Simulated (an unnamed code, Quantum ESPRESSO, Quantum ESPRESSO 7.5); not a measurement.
**Work function of Os(0001), 4 layers, one monolayer of Pt on hcp sites**

Wanted: work functions and the surface dipole of Os(0001), 4 layers, one monolayer of Pt on hcp sites at several levels, with their cost.

Calculated with Quantum ESPRESSO 7.5; plane-wave DFT, PBE, GBRV ultrasoft pseudopotentials (geometry and cross-check by the unnamed code with PAW datasets; geometry under PBE).

**1. The structure**

The cell holds 5 atoms: 4 Os and 1 Pt. Cell: a = 2.740 Å, b = 2.740 Å, c = 25.490 Å, α = 90.0°, β = 90.0°, γ = 60.0°. It derives from Os. Vacuum lies along c.

**2. Relaxation with the unnamed code**

A relaxation in the unnamed code fixes the structure of this slab for the runs on it.

input.yaml reads:

```yaml
crystal:
  lattice:
    - [2.74, 0.0, 0.0]
    - [1.37, 2.3729096064, 0.0]
    - [0.0, 0.0, 25.48969]
  atoms:
    - { symbol: Os, position: [0.6666666667, 0.6666666667, 0.3256218495] }
    - { symbol: Os, position: [0.0, 0.0, 0.4104887113] }
    - { symbol: Os, position: [0.6666666667, 0.6666666667, 0.4953555732] }
    - { symbol: Os, position: [0.0, 0.0, 0.580222435] }
    - { symbol: Pt, position: [0.6666666667, 0.6666666667, 0.6708589158] }
kpoints:
  mp_grid: { grid: [12, 12, 1] }
hamiltonian:
  xc: pbe
scf:
  occupations: { method: fermi_dirac, width: 0.1 }
  convergence: { dr2_threshold: 1.0e-08 }
efield:
  axis: 3
  dipole_correction: true
  ramp_position: 0.97
  ramp_width: 0.04
relax:
  f_tol: 0.01
  constraints: [{ sites: [0, 1] }]
output:
  write_potential: true
  write_density: true
  volumetric_format: npy
```

Command:

```sh
dft run input.yaml --threads 4 --pin off --max-ram 8192MiB --backend cpu --events-out ev --progress --plain --runs-dir out
```

Numbers of over 12 decimals in the logs are rounded to 6 here.

The program printed:

```text
Engine: dft, aarch64-unknown-linux-gnu
Pseudopotentials: kind: paw
Pseudopotential: Os, paw, valence charge 16, recommended cutoff 420 eV (normal), Os.paw
Pseudopotential: Pt, paw, valence charge 18, recommended cutoff 420 eV (normal), Pt.paw
Functional definition: PBE
  parameter kappa = 0.804
  parameter beta = 0.066725
  exchange = pbe_x(kappa = kappa, mu = beta*pi^2/3)
  correlation = pbe_c(beta = beta)
Crystal: 5 atoms, lattice volume = 165.728 Å³
Basis set: ecut = 420 eV, 3235 PW (Γ), exchange–correlation on 40×40×360 points (8 copies of the dense FFT grid, shifted against one another)
Bands: 50, of which v1, the nominal top of the filled ones, is band 41 counted from 1 (40 counted from 0)
Symmetry: 6 space group operations
Space group: P3m1 (ITA 156), of the structure as read, at distance tolerance 5.5e-5 Å
k-points: 19 of 144 (time reversal used)
Non-local potential: Os, projectors of the file, l = 0: 3, l = 1: 2, l = 2: 2, l = 3: 1
Non-local potential: Pt, projectors of the file, l = 0: 3, l = 1: 2, l = 2: 2, l = 3: 1
PAW form: soft (Blöchl's): semilocal exchange-correlation on the pseudo side does not see the compensation charge
PAW one-centre angular grid: Os, 590 points (default); XC on 64 Gauss nodes
PAW one-centre angular grid: Pt, 590 points (default); XC on 64 Gauss nodes
Initial density: superposition of atomic densities (neutral atoms: chi_scale 0, normalization atom), corrected by the library's trained network
Initial wavefunctions: pseudopotential atomic-orbital guess
Functional: x = pbe(κ = 0.804, μ = 0.219515), c = pbe(β = 0.066725)
SCF iter   1: F=—  HF=-58059.447298 eV  |F-HF|=—  |Δ(HF+E_count)|=         —  Δρ=8.69e-3  dr2=1.40e0  ethr=1.77e-3  p=0.018 e·Å  D=1.93e-2 V/Å  ΔV_dip=-0.49 eV  dr2_dipole=4.92e-1  V_vac-E_F(+/−)=4.96/5.45 eV  ⟨swp⟩=8.2  Hψ=4413  notcnv=0  defer=3
efield: sawtooth ramp at fractional position 0.9700 (set: `efield.ramp_position`, or a place that a band, a saddle search or an elastic batch's reference lends), width 0.0400; the density the first Hamiltonian is built on has a dipole p = 0.018 e·Å; the dipole correction subtracts the counter field D = 1.93e-2 V/Å, which shifts the + side's vacuum level by -0.49 eV against the − side's; the planar-averaged density in the ramp window peaks in size at 4.3e-5 e/Å³
preconditioner: auto → LDOS  [metal: Δε(μ)=0.025 eV  Ē_g=6.055 eV  σ=0.100 eV  W_gap=0.06  n_scr=18 (ndim 8)  ℏωp=18.7 eV  f_vac=0.514  D(μ)=4.26/eV (n_scr^D=16)  β→1.0]
SCF iter   2: F=—  HF=-58059.437314 eV  |F-HF|=—  |Δ(HF+E_count)|=   9.98e-3  Δρ=3.16e-3  dr2=2.83e-2  ethr=1.71e-3  p=-0.003 e·Å  D=-3.80e-3 V/Å  ΔV_dip=0.10 eV  dr2_dipole=1.48e-5  V_vac-E_F(+/−)=5.43/5.33 eV  ⟨swp⟩=1.8  Hψ=1137  notcnv=0  defer=6
SCF iter   3: F=—  HF=-58059.435000 eV  |F-HF|=—  |Δ(HF+E_count)|=   2.31e-3  Δρ=1.76e-3  dr2=1.84e-2  ethr=3.45e-5  p=0.000 e·Å  D=3.11e-4 V/Å  ΔV_dip=-0.01 eV  dr2_dipole=1.10e-3  V_vac-E_F(+/−)=5.40/5.41 eV  ⟨swp⟩=3.2  Hψ=2024  notcnv=0  defer=6
SCF iter   4: F=—  HF=-58059.432044 eV  |F-HF|=—  |Δ(HF+E_count)|=   2.96e-3  Δρ=7.31e-4  dr2=1.71e-3  ethr=2.24e-5  p=-0.001 e·Å  D=-1.26e-3 V/Å  ΔV_dip=0.03 eV  dr2_dipole=9.96e-5  V_vac-E_F(+/−)=5.41/5.38 eV  ⟨swp⟩=2.0  Hψ=1338  notcnv=0  defer=6
SCF iter   5: F=—  HF=-58059.431800 eV  |F-HF|=—  |Δ(HF+E_count)|=   2.43e-4  Δρ=1.51e-4  dr2=7.05e-5  ethr=2.08e-6  p=-0.002 e·Å  D=-1.95e-3 V/Å  ΔV_dip=0.05 eV  dr2_dipole=2.05e-6  V_vac-E_F(+/−)=5.42/5.37 eV  ⟨swp⟩=2.2  Hψ=1414  notcnv=0  defer=6
SCF iter   6: F=—  HF=-58059.431811 eV  |F-HF|=—  |Δ(HF+E_count)|=   1.04e-5  Δρ=5.14e-5  dr2=1.80e-5  ethr=8.60e-8  p=-0.002 e·Å  D=-2.17e-3 V/Å  ΔV_dip=0.06 eV  dr2_dipole=3.15e-7  V_vac-E_F(+/−)=5.42/5.36 eV  ⟨swp⟩=2.6  Hψ=1830  notcnv=0  defer=6
SCF iter   7: F=—  HF=-58059.431810 eV  |F-HF|=—  |Δ(HF+E_count)|=   1.30e-6  Δρ=2.16e-5  dr2=2.75e-6  ethr=2.20e-8  p=-0.002 e·Å  D=-2.24e-3 V/Å  ΔV_dip=0.06 eV  dr2_dipole=7.21e-8  V_vac-E_F(+/−)=5.42/5.36 eV  ⟨swp⟩=2.1  Hψ=1327  notcnv=0  defer=6
SCF iter   8: F=—  HF=-58059.431821 eV  |F-HF|=—  |Δ(HF+E_count)|=   1.12e-5  Δρ=6.45e-6  dr2=1.85e-7  ethr=3.35e-9  p=-0.002 e·Å  D=-2.28e-3 V/Å  ΔV_dip=0.06 eV  dr2_dipole=5.14e-9  V_vac-E_F(+/−)=5.42/5.36 eV  ⟨swp⟩=2.9  Hψ=1898  notcnv=0  defer=6
SCF iter   9: F=-58059.431821 eV  HF=-58059.431821 eV  |F-HF|=4.96e-8  |Δ(HF+E_count)|=   1.10e-8  Δρ=2.12e-6  dr2=9.56e-9  ethr=1.22e-11  p=-0.002 e·Å  D=-2.30e-3 V/Å  ΔV_dip=0.06 eV  dr2_dipole=6.85e-10  V_vac-E_F(+/−)=5.42/5.36 eV  ⟨swp⟩=9.6  Hψ=7765  notcnv=0
SCF 1 converged in 9 iterations: F = -58059.431821 eV  dr2 = 9.56e-9
  greatest PAW one-centre occupation: 1.000 electrons in one spin orbital (limit 2), on the Pt atom at site 4 (counted from 0), in its partial waves of l = 0
relax step   1: F+E_penalty+E_count = -58059.43182082 eV  Δ(F+E_penalty+E_count) = +0.000e0 eV  max|allowed force component| = 6.295e-1 eV/Å  Δτ_max = 0.0000 Å  (9 SCF iters, accepted)
Initial density: handed on by an earlier stage of this run
Initial wavefunctions: those handed on with the density
iter 1 solved again at ethr=1.31e-4 eV; its pass at ethr=3.10e-3 eV (dr2=1.07e-1 eV) is discarded
SCF iter   1: F=—  HF=-58059.433190 eV  |F-HF|=—  |Δ(HF+E_count)|=         —  Δρ=5.64e-3  dr2=1.10e-1  ethr=1.31e-4  p=-0.002 e·Å  D=-2.29e-3 V/Å  ΔV_dip=0.06 eV  dr2_dipole=1.04e-2  V_vac-E_F(+/−)=5.40/5.35 eV  ⟨swp⟩=2.0  Hψ=3655  notcnv=0  defer=4
efield: sawtooth ramp at fractional position 0.9700 (set: `efield.ramp_position`, or a place that a band, a saddle search or an elastic batch's reference lends), width 0.0400; the density the first Hamiltonian is built on has a dipole p = -0.002 e·Å; the dipole correction subtracts the counter field D = -2.29e-3 V/Å, which shifts the + side's vacuum level by +0.06 eV against the − side's; the planar-averaged density in the ramp window peaks in size at 3.8e-6 e/Å³
preconditioner: auto → LDOS  [metal: Δε(μ)=0.016 eV  Ē_g=6.109 eV  σ=0.100 eV  W_gap=0.04  n_scr=18 (ndim 8)  ℏωp=18.7 eV  f_vac=0.516  D(μ)=4.15/eV (n_scr^D=16)  β→1.0]
SCF iter   2: F=—  HF=-58059.449883 eV  |F-HF|=—  |Δ(HF+E_count)|=   1.67e-2  Δρ=4.98e-3  dr2=1.43e-1  ethr=1.31e-4  p=-0.007 e·Å  D=-8.00e-3 V/Å  ΔV_dip=0.20 eV  dr2_dipole=1.61e-3  V_vac-E_F(+/−)=5.54/5.33 eV  ⟨swp⟩=2.6  Hψ=1863  notcnv=0  defer=4
SCF iter   3: F=—  HF=-58059.421925 eV  |F-HF|=—  |Δ(HF+E_count)|=   2.80e-2  Δρ=9.33e-4  dr2=3.63e-3  ethr=1.31e-4  p=-0.004 e·Å  D=-4.19e-3 V/Å  ΔV_dip=0.11 eV  dr2_dipole=8.12e-4  V_vac-E_F(+/−)=5.45/5.34 eV  ⟨swp⟩=2.2  Hψ=1498  notcnv=0  defer=4
[...]
SCF iter   3: F=—  HF=-58059.445183 eV  |F-HF|=—  |Δ(HF+E_count)|=   9.23e-3  Δρ=4.67e-4  dr2=1.29e-3  ethr=5.91e-5  p=-0.002 e·Å  D=-2.12e-3 V/Å  ΔV_dip=0.05 eV  dr2_dipole=6.89e-4  V_vac-E_F(+/−)=5.40/5.35 eV  ⟨swp⟩=2.0  Hψ=1361  notcnv=0  defer=5
SCF iter   4: F=—  HF=-58059.445095 eV  |F-HF|=—  |Δ(HF+E_count)|=   8.81e-5  Δρ=2.46e-4  dr2=2.65e-4  ethr=1.58e-6  p=-0.002 e·Å  D=-2.67e-3 V/Å  ΔV_dip=0.07 eV  dr2_dipole=1.00e-6  V_vac-E_F(+/−)=5.41/5.35 eV  ⟨swp⟩=3.0  Hψ=1868  notcnv=0  defer=5
SCF iter   5: F=—  HF=-58059.445034 eV  |F-HF|=—  |Δ(HF+E_count)|=   6.13e-5  Δρ=4.47e-5  dr2=6.90e-6  ethr=3.23e-7  p=-0.002 e·Å  D=-2.69e-3 V/Å  ΔV_dip=0.07 eV  dr2_dipole=6.51e-8  V_vac-E_F(+/−)=5.41/5.35 eV  ⟨swp⟩=2.4  Hψ=1526  notcnv=0  defer=5
SCF iter   6: F=—  HF=-58059.445060 eV  |F-HF|=—  |Δ(HF+E_count)|=   2.62e-5  Δρ=1.90e-5  dr2=6.78e-7  ethr=8.42e-9  p=-0.003 e·Å  D=-2.75e-3 V/Å  ΔV_dip=0.07 eV  dr2_dipole=7.63e-13  V_vac-E_F(+/−)=5.42/5.35 eV  ⟨swp⟩=3.1  Hψ=1926  notcnv=0  defer=5
SCF iter   7: F=—  HF=-58059.445061 eV  |F-HF|=—  |Δ(HF+E_count)|=   8.15e-7  Δρ=7.04e-6  dr2=1.91e-7  ethr=8.27e-10  p=-0.003 e·Å  D=-2.78e-3 V/Å  ΔV_dip=0.07 eV  dr2_dipole=7.66e-9  V_vac-E_F(+/−)=5.42/5.35 eV  ⟨swp⟩=2.7  Hψ=1668  notcnv=0  defer=5
SCF iter   8: F=—  HF=-58059.445061 eV  |F-HF|=—  |Δ(HF+E_count)|=   1.48e-7  Δρ=1.91e-6  dr2=1.89e-8  ethr=2.33e-10  p=-0.003 e·Å  D=-2.79e-3 V/Å  ΔV_dip=0.07 eV  dr2_dipole=1.59e-9  V_vac-E_F(+/−)=5.42/5.35 eV  ⟨swp⟩=2.5  Hψ=1494  notcnv=0  defer=5
SCF iter   9: F=-58059.445061 eV  HF=-58059.445061 eV  |F-HF|=5.25e-9  |Δ(HF+E_count)|=   5.33e-9  Δρ=5.91e-7  dr2=1.43e-9  ethr=1.22e-11  p=-0.003 e·Å  D=-2.79e-3 V/Å  ΔV_dip=0.07 eV  dr2_dipole=4.83e-11  V_vac-E_F(+/−)=5.42/5.35 eV  ⟨swp⟩=10.8  Hψ=6713  notcnv=0
SCF 3 converged in 9 iterations: F = -58059.445061 eV  dr2 = 1.43e-9
relax step   3: F+E_penalty+E_count = -58059.44506114 eV  Δ(F+E_penalty+E_count) = -1.324e-2 eV  max|allowed force component| = 8.619e-2 eV/Å  Δτ_max = 0.0339 Å  (9 SCF iters, accepted)
SCF iter   1: F=—  HF=-58059.445315 eV  |F-HF|=—  |Δ(HF+E_count)|=         —  Δρ=2.91e-4  dr2=8.16e-4  ethr=2.14e-6  p=-0.003 e·Å  D=-2.79e-3 V/Å  ΔV_dip=0.07 eV  dr2_dipole=4.04e-4  V_vac-E_F(+/−)=5.42/5.35 eV  ⟨swp⟩=2.4  Hψ=1742  notcnv=0  defer=5
efield: sawtooth ramp at fractional position 0.9700 (set: `efield.ramp_position`, or a place that a band, a saddle search or an elastic batch's reference lends), width 0.0400; the density the first Hamiltonian is built on has a dipole p = -0.003 e·Å; the dipole correction subtracts the counter field D = -2.79e-3 V/Å, which shifts the + side's vacuum level by +0.07 eV against the − side's; the planar-averaged density in the ramp window peaks in size at 3.2e-6 e/Å³
preconditioner: auto → LDOS  [metal: Δε(μ)=0.018 eV  Ē_g=6.062 eV  σ=0.100 eV  W_gap=0.04  n_scr=18 (ndim 8)  ℏωp=18.7 eV  f_vac=0.515  D(μ)=4.11/eV (n_scr^D=16)  β→1.0]
SCF iter   2: F=—  HF=-58059.445317 eV  |F-HF|=—  |Δ(HF+E_count)|=   2.12e-6  Δρ=2.04e-4  dr2=2.51e-4  ethr=9.96e-7  p=-0.002 e·Å  D=-2.67e-3 V/Å  ΔV_dip=0.07 eV  dr2_dipole=2.36e-6  V_vac-E_F(+/−)=5.42/5.35 eV  ⟨swp⟩=2.0  Hψ=1513  notcnv=0  defer=5
SCF iter   3: F=—  HF=-58059.445274 eV  |F-HF|=—  |Δ(HF+E_count)|=   4.29e-5  Δρ=7.94e-5  dr2=3.56e-5  ethr=3.06e-7  p=-0.002 e·Å  D=-2.71e-3 V/Å  ΔV_dip=0.07 eV  dr2_dipole=2.06e-6  V_vac-E_F(+/−)=5.42/5.35 eV  ⟨swp⟩=3.4  Hψ=1865  notcnv=0  defer=5
SCF iter   4: F=—  HF=-58059.445270 eV  |F-HF|=—  |Δ(HF+E_count)|=   3.94e-6  Δρ=1.77e-5  dr2=9.82e-7  ethr=4.35e-8  p=-0.002 e·Å  D=-2.68e-3 V/Å  ΔV_dip=0.07 eV  dr2_dipole=3.09e-8  V_vac-E_F(+/−)=5.42/5.35 eV  ⟨swp⟩=2.4  Hψ=1501  notcnv=0  defer=5
SCF iter   5: F=—  HF=-58059.445275 eV  |F-HF|=—  |Δ(HF+E_count)|=   5.18e-6  Δρ=4.06e-6  dr2=8.84e-8  ethr=1.20e-9  p=-0.002 e·Å  D=-2.69e-3 V/Å  ΔV_dip=0.07 eV  dr2_dipole=4.45e-12  V_vac-E_F(+/−)=5.42/5.35 eV  ⟨swp⟩=2.7  Hψ=1830  notcnv=0  defer=5
SCF iter   6: F=-58059.445275 eV  HF=-58059.445275 eV  |F-HF|=2.93e-8  |Δ(HF+E_count)|=   1.71e-7  Δρ=1.29e-6  dr2=5.60e-9  ethr=1.22e-11  p=-0.002 e·Å  D=-2.70e-3 V/Å  ΔV_dip=0.07 eV  dr2_dipole=2.97e-10  V_vac-E_F(+/−)=5.42/5.35 eV  ⟨swp⟩=11.2  Hψ=7201  notcnv=0
SCF 4 converged in 6 iterations: F = -58059.445275 eV  dr2 = 5.60e-9
relax step   4: F+E_penalty+E_count = -58059.44527542 eV  Δ(F+E_penalty+E_count) = -2.143e-4 eV  max|allowed force component| = 5.463e-3 eV/Å  Δτ_max = 0.0041 Å  (6 SCF iters, accepted)
NSCF: frozen V_eff on 19 k-points
the band table was solved once a step of the walk had ended and its energy, with any forces and stress, was formed, with the checks that follow a solve (4329 applications of the Hamiltonian). They found nothing against the state; the energy, forces and stress were not computed again (output.eigenvalues in the input reference)
WARN: The output density's exchange-correlation potential varies sharply where the density is thin. Do not read a vacuum level from v_tot or v_xc, or from such a field of the output density. On a cell that repeats whose density bears no net charge and no dipole along the vacuum's axis use v_es (v_loc + v_h of the components); under efield.dipole_correction with no amplitude use v_es + v_field, which holds any externa [...]
SCF converged after 6 iterations
Free energy (F): -58059.445275 eV
Harris-Foulkes:  -58059.445275 eV  (|F-HF|=2.93e-8)
Internal energy: -58059.305524 eV  (E = F + TS)
E sigma→0 (E₀):  -58059.375400 eV
Entropy (-TS):   -0.139752 eV (-27.950 meV/atom)
Fermi energy:    7.887703 eV
Dipole field:    D = -0.002722 V/Å  (p = -0.002493 e·Å, saw-weighted, corrected)
Work function:   Φ+ = 5.4162 eV   Φ− = 5.3468 eV
Levels:          The Fermi level and band energies are counted from a zero that moves with the ramp; work functions are not
--- Per-component energies (eV) ---
  E_band       = -1815.780477
  E_kinetic    = 2880.955094
  E_local      = -134665.407072  (includes V_loc(G=0)·N_el)
  E_nonlocal   = 191.610209
  E_hartree    = 66169.143612
  E_xc         = -1325.842420
  E_vxc        = -1435.215488  (∫ρ·V_xc dr)
  E_paw        = -45500.708861  (= ΣΔE_a)
  E_vpaw       = -1126.056910  (= ΣTr[D̂ρ^β])
  E_aug_tail   = -0.000143  (compensation charges beyond the density's cutoff)
  E_efield     = 0.000003  (sawtooth field / dipole correction)
  E_vefield    = 0.059342  (∫n·V_field dr)
  E_ewald      = 54190.944052
  E_smearing   = -0.139752  (= −TS)
  E_closure    = -0.000000  (closes the sum)
  Σ components = -58059.445275   (vs F -58059.445275, Δ=0.00e0)
--- Forces (eV/Å), atoms counted from 1 ---
  atom   1  Os     0.00000000    -0.00000000     0.52695247
  atom   2  Os    -0.00000000     0.00000000    -0.52343361
  atom   3  Os     0.00000000    -0.00000000    -0.00351306
  atom   4  Os     0.00000000     0.00000000    -0.00545234
  atom   5  Pt    -0.00000000    -0.00000000     0.00546330
  max |Σ_I F_I| component: 1.68e-5 eV/Å
--- Band table (eV; the first three rows and the last of 19) ---
  k-point 0: bands = [... 37 lower, 5.6664, 5.6825, 6.5600, 6.5600, 7.2610, 7.2610, 7.4952, 8.1741, ... 5 higher]
  k-point 1: bands = [... 37 lower, 5.7932, 5.8375, 6.2250, 6.4696, 6.8382, 7.2104, 7.3424, 7.8607, ... 5 higher]
  k-point 2: bands = [... 37 lower, 5.8037, 5.9511, 6.0879, 6.3944, 6.6021, 7.0919, 7.2498, 8.1214, ... 5 higher]
  k-point 18: bands = [... 37 lower, 6.4133, 7.3261, 7.3946, 8.7985, 8.9782, 9.1279, 9.4272, 9.4565, ... 5 higher]
--- Relaxed structure (4 steps of the walk, 3 accepted, 0 SCFs on fresh bases) ---
  F+E_penalty+E_count = -58059.44527542 eV   max|allowed force component| = 5.463e-3 eV/Å
  atoms:
    - { symbol: Os, position: [0.666667, 0.666667, 0.3256218495] }
    - { symbol: Os, position: [-2.2204460493795594e-17, -2.22044604937956e-17, 0.4104887113] }
    - { symbol: Os, position: [0.666667, 0.666667, 0.496001] }
    - { symbol: Os, position: [-2.300977185448749e-17, -2.2204460493795604e-17, 0.579053] }
    - { symbol: Pt, position: [0.666667, 0.666667, 0.669802] }
```

The job ended after 19 s (4 threads of Arm Neoverse V2, shared host; peak memory 0.52 GiB; 70 s of CPU time).

The steps of the relaxation:

```
step  energy less that of the first step (eV)  largest force component (eV/Å)
   1                                   0.0000                          0.6295
   2                                   0.0111                          0.8142
   3                                  -0.0132                          0.0862
   4                                  -0.0135                          0.0055
```

Relaxation step 2 was tried and not accepted.

The atoms that moved most (Å):

```
atom     dx     dy      dz  length
 Os4  0.000  0.000  -0.030   0.030
 Pt5  0.000  0.000  -0.027   0.027
 Os3  0.000  0.000   0.016   0.016
```

The relaxation lowers the energy by 3 meV an atom. Held were the atoms numbered 1 and 2; the forces quoted are those on the free ones.

This step gave:

| Item | Value |
| --- | --- |
| free energy | -58059.4453 eV |
| energy at zero smearing | -58059.3754 eV |
| smearing term TS | 0.1398 eV |
| Fermi energy | 7.888 eV |
| symmetry operations | 6 |
| work function of the upper face | 5.416 eV |
| work function of the lower face | 5.347 eV |
| dipole along the normal | -0.002493 e·Å |

(Continued in part 2 of 6.)

[Logs are printed without paths, hosts, clocks, repeated set-up lines and the standing remarks that a program may print on its own settings, such as how far it seeks lower states.]

[Hosts, paths, dates, database ids (printed as entryN), source tags and the programs' standing remarks are cut or masked in the printed files.]

[Maps of the electrostatic potential energy from the unnamed code leave out the sawtooth potential of an applied field or a dipole correction, so their vacuum need not be flat; planar profiles and work functions include it.]
